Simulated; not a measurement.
## 1T-CrSe2 monolayer: dipole of the cell against applied field, fitted and tested on a withheld row

System: 1T-CrSe2 monolayer, 2 Se and 1 Cr in the cell. Cell as run: a = 3.430, b = 3.430, c = 21.159 Å, angles 90.0, 90.0, 120.0°, 3 atoms. From the study “1T-CrSe2 monolayer in a perpendicular field”.

Method: plane-wave DFT, PBE+U-D3(BJ), built-in PAW; response to a field along the normal, atoms held. There is no gap over 0.03 eV, with or without the field. Spin-orbit coupling is left out.

Results; the value marked ? is withheld:

| applied field (V/Å) | dipole of the cell (e·Å) |
| --- | --- |
| -0.25 | -0.0761 |
| -0.03 | -0.0091 |
| 0 | 0.0000 |
| 0.03 | 0.0091 |
| 0.15 | ? |
| 0.25 | 0.0761 |

**Question.** Choose a law, fit it, and give the withheld dipole of the cell (applied field = 0.15 V/Å).

**Law.** In a weak field the induced dipole is proportional to the field, so the points should lie on a straight line whose intercept is the permanent dipole. In symbols, p = c0 + c1 F, with dipole of the cell in e·Å.

**Fit.** Least squares on 5 rows: the means are 0 for F and 0 for the value; the sums about the means are Sxx = 0.1268 and Sxy = 0.038596. So c1 = Sxy/Sxx = 0.304385 and c0 = 0 − c1 × 0 = 0.

| applied field (V/Å) | computed | fit | computed − fit |
| --- | --- | --- | --- |
| -0.25 | -0.0761 | -0.07610 | 0.00000 |
| -0.03 | -0.0091 | -0.00913 | 0.00003 |
| 0 | 0.0000 | 0.00000 | 0.00000 |
| 0.03 | 0.0091 | 0.00913 | -0.00003 |
| 0.25 | 0.0761 | 0.07610 | 0.00000 |

The slope, 0.304 e Å²/V, is the response of the cell; times 14.40 eV Å it is a polarisability volume α of 4.38 Å³. Over the cell's area of 10.19 Å², 4πα/A = 5.41 Å, which in a slab model is d (1 − 1/ε).

**Prediction.** At applied field = 0.15 V/Å the law predicts 0.04566 e·Å. The computed value is 0.0457 e·Å, within one unit of its last digit of the prediction. The row lies between fitted rows, so this is an interpolation. The miss is of the size of the rounding of the printed values.

Wall times in the study that this comes from, which may hold more runs than are used here (PBE+U-D3(BJ), spin-polarised, CrSe2, 3 atoms, k-mesh 18×18×1, cutoff 420 eV), all on 4 threads of Arm Neoverse V2, shared host:

| run | runs | wall time |
| --- | --- | --- |
| SCF, bands and DOS | 2 | 32 s each |
| SCF and bands | 4 | 24 to 27 s each |

[Hosts, paths, dates, database ids (printed as entryN), source tags and the programs' standing remarks are cut or masked in the printed files.]

[Maps of the electrostatic potential energy from the program leave out the sawtooth potential of an applied field or a dipole correction, so their vacuum need not be flat; planar profiles and work functions include it.]
